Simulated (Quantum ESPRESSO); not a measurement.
# Pt(100) under a row of overlayers, part 6 of 11

Wanted: work-function changes of Pt(100) along a row of adsorbates.

Quantum ESPRESSO 7.5; plane-wave DFT, PBE, GBRV ultrasoft pseudopotentials.

So far. Step 9 (Self-consistent run, Ge overlayer): Inside the slab this potential holds the local part of the pseudopotentials, which can be repulsive at the nuclei; only its value in the vacuum has a meaning of its own. Step 10 (Projections on atomic orbitals, Ge overlayer): The atomic orbitals miss 0.1 % of the occupied states; for empty states the projections can miss much more.

## (11) Relaxation with pw.x, Sn overlayer

System of this step: Pt(100), 5 layers, one monolayer of Sn on hollow sites. The cell holds 6 atoms: 5 Pt and 1 Sn. Cell: a = 2.772 Å, b = 2.772 Å, c = 26.840 Å, α = 90.0°, β = 90.0°, γ = 90.0°. It derives from Pt. Vacuum lies along c.

File Sn.relax.in:

```
&control
  prefix = 'Sn.relax'
  outdir = './out'
  pseudo_dir = './pseudo'
  nstep = 40
  forc_conv_thr = 0.001
  calculation = 'relax'
/
&system
  ibrav = 0
  nat = 6
  ntyp = 2
  ecutwfc = 40
  ecutrho = 200
  occupations = 'smearing'
  smearing = 'mv'
  degauss = 0.02
/
&electrons
  conv_thr = 1e-07
  mixing_beta = 0.4
  electron_maxstep = 120
  mixing_mode = 'local-TF'
/
&ions
/
ATOMIC_SPECIES
  Pt  195.0840  pt_pbe_v1.4.uspp.F.UPF
  Sn  118.7100  sn_pbe_v1.4.uspp.F.UPF
CELL_PARAMETERS angstrom
  2.77185858225127 0.00000000000000 0.00000000000000
  0.00000000000000 2.77185858225127 0.00000000000000
  0.00000000000000 0.00000000000000 26.84000000000000
ATOMIC_POSITIONS crystal
  Pt  0.000000000000 0.000000000000 0.309239940387 0 0 0
  Pt  0.500000000000 0.500000000000 0.382265275708 0 0 0
  Pt  0.000000000000 0.000000000000 0.455290611028 0 0 0
  Pt  0.500000000000 0.500000000000 0.528315946349
  Pt  0.000000000000 0.000000000000 0.601341281669
  Sn  0.500000000000 0.500000000000 0.673210262750
K_POINTS automatic
  10 10 1 0 0 0
```

Command:

```bash
OMP_NUM_THREADS=1 mpirun -n 4 pw.x -nk 4 -in Sn.relax.in > Sn.relax.out
```

The program printed:

```text
[banner, memory and clock lines left out]
Program PWSCF v.7.5 starts
[...]
Message from routine setup:
[...]
number of electrons       =        94.00
     number of Kohn-Sham states=           56
     kinetic-energy cutoff     =      40.0000  Ry
     charge density cutoff     =     200.0000  Ry
[...]
number of k points=    21  Marzari-Vanderbilt smearing, width (Ry)=  0.0200
[...]
Dense  grid:    66601 G-vectors     FFT dimensions: (  24,  24, 240)
[...]
negative rho (up, down):  9.694E-01 0.000E+00
     Starting wfcs are   69 randomized atomic wfcs
[...]
negative rho (up, down):  1.316E+00 0.000E+00
[...]
estimated scf accuracy    <    3683.90962931 Ry
[...]
negative rho (up, down):  1.584E+00 0.000E+00
[...]
estimated scf accuracy    <     662.96453586 Ry
[...]
negative rho (up, down):  1.538E+00 0.000E+00
[...]
estimated scf accuracy    <      34.13547534 Ry
[...]
negative rho (up, down):  1.430E+00 0.000E+00
[...]
estimated scf accuracy    <       6.36971212 Ry
[...]
negative rho (up, down):  1.273E+00 0.000E+00
[...]
estimated scf accuracy    <       3.75342674 Ry
[...]
negative rho (up, down):  1.179E+00 0.000E+00
[...]
estimated scf accuracy    <       3.93858553 Ry
[...]
negative rho (up, down):  1.153E+00 0.000E+00
[...]
estimated scf accuracy    <       2.21252679 Ry
[...]
negative rho (up, down):  1.092E+00 0.000E+00
[...]
estimated scf accuracy    <       2.40129428 Ry
[...]
negative rho (up, down):  9.587E-01 0.000E+00
[...]
estimated scf accuracy    <       2.17774435 Ry
[...]
negative rho (up, down):  1.084E+00 0.000E+00
[...]
estimated scf accuracy    <       0.86015928 Ry
[...]
negative rho (up, down):  1.035E+00 0.000E+00
[...]
estimated scf accuracy    <       1.46837914 Ry
[...]
negative rho (up, down):  1.022E+00 0.000E+00
[...]
estimated scf accuracy    <       0.95230051 Ry
[...]
negative rho (up, down):  9.866E-01 0.000E+00
[...]
estimated scf accuracy    <       2.40294823 Ry
[...]
negative rho (up, down):  9.473E-01 0.000E+00
[...]
estimated scf accuracy    <       1.39582345 Ry
[...]
negative rho (up, down):  9.428E-01 0.000E+00
[...]
estimated scf accuracy    <       0.57457764 Ry
[...]
negative rho (up, down):  9.368E-01 0.000E+00
[...]
estimated scf accuracy    <       0.14398802 Ry
[...]
negative rho (up, down):  9.440E-01 0.000E+00
[...]
estimated scf accuracy    <       0.11938543 Ry
[...]
negative rho (up, down):  9.224E-01 0.000E+00
[...]
estimated scf accuracy    <       0.09463247 Ry
[...]
negative rho (up, down):  9.238E-01 0.000E+00
[...]
estimated scf accuracy    <       0.02323194 Ry
[...]
negative rho (up, down):  9.431E-01 0.000E+00
[...]
estimated scf accuracy    <       0.50105679 Ry
[...]
negative rho (up, down):  9.297E-01 0.000E+00
[...]
estimated scf accuracy    <       0.23709181 Ry
[...]
negative rho (up, down):  9.242E-01 0.000E+00
[...]
estimated scf accuracy    <       0.04322736 Ry
[...]
negative rho (up, down):  9.047E-01 0.000E+00
[...]
estimated scf accuracy    <       0.00572537 Ry
[...]
negative rho (up, down):  9.005E-01 0.000E+00
[...]
estimated scf accuracy    <       0.00641239 Ry
[...]
negative rho (up, down):  8.975E-01 0.000E+00
[...]
estimated scf accuracy    <       0.00019171 Ry
[...]
negative rho (up, down):  8.970E-01 0.000E+00
[...]
estimated scf accuracy    <       0.00008565 Ry
[...]
negative rho (up, down):  8.963E-01 0.000E+00
[...]
estimated scf accuracy    <       0.00000206 Ry
[...]
negative rho (up, down):  8.962E-01 0.000E+00
[...]
estimated scf accuracy    <       0.00000096 Ry
[...]
negative rho (up, down):  8.962E-01 0.000E+00
[...]
estimated scf accuracy    <       0.00000017 Ry
[...]
negative rho (up, down):  8.962E-01 0.000E+00
[...]
the Fermi energy is     7.0789 ev
!    total energy              =   -1212.60304941 Ry
     estimated scf accuracy    <       0.00000006 Ry
     smearing contrib. (-TS)   =      -0.00146396 Ry
     internal energy E=F+TS    =   -1212.60158545 Ry
[...]
one-electron contribution =  -11300.50011738 Ry
     hartree contribution      =    5686.14116772 Ry
     xc contribution           =    -327.86107484 Ry
     ewald contribution        =    4729.61843905 Ry
     convergence has been achieved in  30 iterations
     negative rho (up, down):  8.962E-01 0.000E+00
[...]
Total force =     0.072354     Total SCF correction =     0.001629
[...]
negative rho (up, down):  8.958E-01 0.000E+00
[...]
negative rho (up, down):  8.957E-01 0.000E+00
[...]
estimated scf accuracy    <       0.38684224 Ry
[...]
negative rho (up, down):  8.958E-01 0.000E+00
[...]
estimated scf accuracy    <       0.04943730 Ry
[...]
negative rho (up, down):  8.960E-01 0.000E+00
[...]
estimated scf accuracy    <       0.00511814 Ry
[...]
negative rho (up, down):  8.967E-01 0.000E+00
[...]
estimated scf accuracy    <       0.00246361 Ry
[...]
negative rho (up, down):  8.971E-01 0.000E+00
[...]
estimated scf accuracy    <       0.00010288 Ry
[...]
negative rho (up, down):  8.971E-01 0.000E+00
[...]
estimated scf accuracy    <       0.00010096 Ry
[...]
negative rho (up, down):  8.968E-01 0.000E+00
[...]
estimated scf accuracy    <       0.00006277 Ry
[...]
negative rho (up, down):  8.963E-01 0.000E+00
[...]
estimated scf accuracy    <       0.00001031 Ry
[...]
negative rho (up, down):  8.959E-01 0.000E+00
[...]
estimated scf accuracy    <       0.00001008 Ry
[...]
negative rho (up, down):  8.958E-01 0.000E+00
[...]
estimated scf accuracy    <       0.00000098 Ry
[...]
negative rho (up, down):  8.958E-01 0.000E+00
[...]
estimated scf accuracy    <       0.00000017 Ry
[...]
negative rho (up, down):  8.957E-01 0.000E+00
[...]
estimated scf accuracy    <       0.00000012 Ry
[...]
negative rho (up, down):  8.957E-01 0.000E+00
[...]
the Fermi energy is     7.0994 ev
!    total energy              =   -1212.60760919 Ry
     estimated scf accuracy    <       0.00000002 Ry
     smearing contrib. (-TS)   =      -0.00140035 Ry
     internal energy E=F+TS    =   -1212.60620883 Ry
[...]
one-electron contribution =  -11275.70812906 Ry
     hartree contribution      =    5673.82444669 Ry
     xc contribution           =    -327.83857052 Ry
[...]
negative rho (up, down):  9.003E-01 0.000E+00
[...]
estimated scf accuracy    <       0.00004927 Ry
[...]
negative rho (up, down):  8.997E-01 0.000E+00
[...]
estimated scf accuracy    <       0.00001336 Ry
[...]
negative rho (up, down):  8.993E-01 0.000E+00
[...]
estimated scf accuracy    <       0.00001190 Ry
[...]
negative rho (up, down):  8.992E-01 0.000E+00
[...]
estimated scf accuracy    <       0.00000202 Ry
[...]
negative rho (up, down):  8.990E-01 0.000E+00
[...]
estimated scf accuracy    <       0.00000028 Ry
[...]
negative rho (up, down):  8.990E-01 0.000E+00
[...]
estimated scf accuracy    <       0.00000009 Ry
[...]
negative rho (up, down):  8.990E-01 0.000E+00
[...]
the Fermi energy is     7.1195 ev
!    total energy              =   -1212.61119911 Ry
     estimated scf accuracy    <       0.00000005 Ry
     smearing contrib. (-TS)   =      -0.00135510 Ry
     internal energy E=F+TS    =   -1212.60984401 Ry
[...]
one-electron contribution =  -11244.51285318 Ry
     hartree contribution      =    5658.30595510 Ry
     xc contribution           =    -327.81592075 Ry
     ewald contribution        =    4701.41297483 Ry
     convergence has been achieved in  13 iterations
     negative rho (up, down):  8.990E-01 0.000E+00
[...]
Total force =     0.039645     Total SCF correction =     0.000187
[...]
negative rho (up, down):  8.991E-01 0.000E+00
[...]
negative rho (up, down):  8.989E-01 0.000E+00
[...]
estimated scf accuracy    <       0.73692235 Ry
[...]
negative rho (up, down):  8.992E-01 0.000E+00
[...]
estimated scf accuracy    <       0.15436102 Ry
[...]
negative rho (up, down):  9.007E-01 0.000E+00
[...]
estimated scf accuracy    <       0.01575264 Ry
[...]
negative rho (up, down):  9.019E-01 0.000E+00
[...]
estimated scf accuracy    <       0.00217202 Ry
[...]
negative rho (up, down):  9.026E-01 0.000E+00
[...]
estimated scf accuracy    <       0.00034825 Ry
[...]
negative rho (up, down):  9.027E-01 0.000E+00
[...]
estimated scf accuracy    <       0.00028381 Ry
[...]
negative rho (up, down):  9.021E-01 0.000E+00
[...]
estimated scf accuracy    <       0.00007335 Ry
[...]
negative rho (up, down):  9.006E-01 0.000E+00
[...]
estimated scf accuracy    <       0.00005019 Ry
[...]
negative rho (up, down):  8.997E-01 0.000E+00
[...]
estimated scf accuracy    <       0.00002798 Ry
[...]
negative rho (up, down):  8.995E-01 0.000E+00
[...]
estimated scf accuracy    <       0.00002159 Ry
[...]
negative rho (up, down):  8.991E-01 0.000E+00
[...]
estimated scf accuracy    <       0.00000119 Ry
[...]
negative rho (up, down):  8.991E-01 0.000E+00
[...]
estimated scf accuracy    <       0.00000046 Ry
[...]
negative rho (up, down):  8.991E-01 0.000E+00
[...]
estimated scf accuracy    <       0.00000016 Ry
[...]
negative rho (up, down):  8.991E-01 0.000E+00
[...]
estimated scf accuracy    <       0.00000009 Ry
[...]
negative rho (up, down):  8.991E-01 0.000E+00
[...]
the Fermi energy is     7.1444 ev
!    total energy              =   -1212.61458810 Ry
     estimated scf accuracy    <          3.6E-09 Ry
     smearing contrib. (-TS)   =      -0.00132347 Ry
     internal energy E=F+TS    =   -1212.61326463 Ry
[...]
one-electron contribution =  -11192.25240687 Ry
     hartree contribution      =    5632.28740743 Ry
     xc contribution           =    -327.78484263 Ry
     ewald contribution        =    4675.13657744 Ry
     convergence has been achieved in  15 iterations
     negative rho (up, down):  8.991E-01 0.000E+00
[...]
Total force =     0.024805     Total SCF correction =     0.000229
[...]
negative rho (up, down):  8.984E-01 0.000E+00
[...]
negative rho (up, down):  8.981E-01 0.000E+00
[...]
estimated scf accuracy    <       1.05645636 Ry
[...]
negative rho (up, down):  8.986E-01 0.000E+00
[...]
estimated scf accuracy    <       0.28383829 Ry
[...]
negative rho (up, down):  9.024E-01 0.000E+00
[...]
estimated scf accuracy    <       0.03818503 Ry
[...]
negative rho (up, down):  9.032E-01 0.000E+00
[...]
estimated scf accuracy    <       0.00247949 Ry
[...]
negative rho (up, down):  9.046E-01 0.000E+00
[...]
estimated scf accuracy    <       0.00083852 Ry
[...]
negative rho (up, down):  9.045E-01 0.000E+00
[...]
estimated scf accuracy    <       0.00048571 Ry
[...]
negative rho (up, down):  9.040E-01 0.000E+00
[...]
estimated scf accuracy    <       0.00019605 Ry
[...]
negative rho (up, down):  9.014E-01 0.000E+00
[...]
estimated scf accuracy    <       0.00012318 Ry
[...]
negative rho (up, down):  8.997E-01 0.000E+00
[...]
estimated scf accuracy    <       0.00007214 Ry
[...]
negative rho (up, down):  8.993E-01 0.000E+00
[...]
estimated scf accuracy    <       0.00002028 Ry
[...]
negative rho (up, down):  8.988E-01 0.000E+00
[...]
estimated scf accuracy    <       0.00000574 Ry
[...]
negative rho (up, down):  8.984E-01 0.000E+00
[...]
estimated scf accuracy    <       0.00000196 Ry
[...]
negative rho (up, down):  8.984E-01 0.000E+00
[...]
estimated scf accuracy    <       0.00000041 Ry
[...]
negative rho (up, down):  8.984E-01 0.000E+00
[...]
estimated scf accuracy    <       0.00000025 Ry
[...]
negative rho (up, down):  8.984E-01 0.000E+00
[...]
estimated scf accuracy    <       0.00000007 Ry
[...]
negative rho (up, down):  8.984E-01 0.000E+00
[...]
negative rho (up, down):  8.949E-01 0.000E+00
[...]
negative rho (up, down):  8.937E-01 0.000E+00
[...]
estimated scf accuracy    <       0.55052759 Ry
[...]
negative rho (up, down):  8.945E-01 0.000E+00
[...]
estimated scf accuracy    <       0.08412254 Ry
[...]
negative rho (up, down):  8.960E-01 0.000E+00
[...]
estimated scf accuracy    <       0.03297961 Ry
[...]
negative rho (up, down):  8.971E-01 0.000E+00
[...]
estimated scf accuracy    <       0.00362491 Ry
[...]
negative rho (up, down):  8.977E-01 0.000E+00
[...]
estimated scf accuracy    <       0.00037928 Ry
[...]
negative rho (up, down):  8.977E-01 0.000E+00
[...]
estimated scf accuracy    <       0.00015567 Ry
[...]
negative rho (up, down):  8.967E-01 0.000E+00
[...]
estimated scf accuracy    <       0.00010688 Ry
[...]
negative rho (up, down):  8.959E-01 0.000E+00
[...]
estimated scf accuracy    <       0.00005231 Ry
[...]
negative rho (up, down):  8.954E-01 0.000E+00
[...]
estimated scf accuracy    <       0.00002567 Ry
[...]
negative rho (up, down):  8.952E-01 0.000E+00
[...]
estimated scf accuracy    <       0.00004070 Ry
[...]
negative rho (up, down):  8.948E-01 0.000E+00
[...]
estimated scf accuracy    <       0.00000275 Ry
[...]
negative rho (up, down):  8.947E-01 0.000E+00
[...]
estimated scf accuracy    <       0.00000077 Ry
[...]
negative rho (up, down):  8.947E-01 0.000E+00
[...]
estimated scf accuracy    <       0.00000007 Ry
[...]
negative rho (up, down):  8.948E-01 0.000E+00
[...]
estimated scf accuracy    <       0.00000003 Ry
[...]
negative rho (up, down):  8.948E-01 0.000E+00
[...]
the Fermi energy is     7.1820 ev
!    total energy              =   -1212.62221155 Ry
     estimated scf accuracy    <          9.6E-09 Ry
     smearing contrib. (-TS)   =      -0.00135407 Ry
     internal energy E=F+TS    =   -1212.62085748 Ry
[...]
one-electron contribution =  -10674.16788742 Ry
     hartree contribution      =    5373.64407426 Ry
     xc contribution           =    -327.61025714 Ry
     ewald contribution        =    4415.51321282 Ry
     convergence has been achieved in  15 iterations
     negative rho (up, down):  8.948E-01 0.000E+00
[...]
Total force =     0.011483     Total SCF correction =     0.000312
[...]
```

Run time: 17 min. Hardware: 4 MPI ranks of Arm Neoverse V1, shared host; peak memory 0.69 GiB.

The steps of the relaxation:

```csv
step,energy less that of the first step (eV),largest force (eV/Å)
1,0.0000,1.6727
2,-0.0620,1.3043
3,-0.1109,0.9858
4,-0.1570,0.6034
5,-0.1865,0.3699
6,-0.1974,0.4134
7,-0.2102,0.4366
8,-0.2300,0.4274
9,-0.2517,0.3412
10,-0.2607,0.2344
11,-0.2659,0.0882
12,-0.2666,0.0607
13,-0.2667,0.0341
14,-0.2667,0.0093
```

The atoms that moved most (Å):

```csv
atom,dx,dy,dz,length
Sn6,0.000,0.000,0.438,0.438
Pt5,0.000,0.000,0.182,0.182
Pt4,0.000,0.000,0.066,0.066
```

The relaxed structure:

```xyz
6
Lattice="2.7719 0.0000 0.0000 0.0000 2.7719 0.0000 0.0000 0.0000 26.8400" Properties=species:S:1:pos:R:3
Pt    0.0000    0.0000    8.3000
Pt    1.3859    1.3859   10.2600
Pt    0.0000    0.0000   12.2200
Pt    1.3859    1.3859   14.2458
Pt    0.0000    0.0000   16.3216
Sn    1.3859    1.3859   18.5067
```

The relaxation lowers the energy by 44 meV an atom. On the free atoms the largest force ends at 0.009 eV/Å.

Numbers from this step:

* free energy: -16498.5717 eV
* Fermi energy: 7.164 eV

(Part 6 of 11 ends here.)

[Logs are printed without paths, hosts, clocks, repeated set-up lines and the standing remarks that a program may print on its own settings, such as how far it seeks lower states.]

[Hosts, paths, dates, database ids (printed as entryN), source tags and the programs' standing remarks are cut or masked in the printed files.]

[Maps of the electrostatic potential energy from the unnamed code leave out the sawtooth potential of an applied field or a dipole correction, so their vacuum need not be flat; planar profiles and work functions include it.]
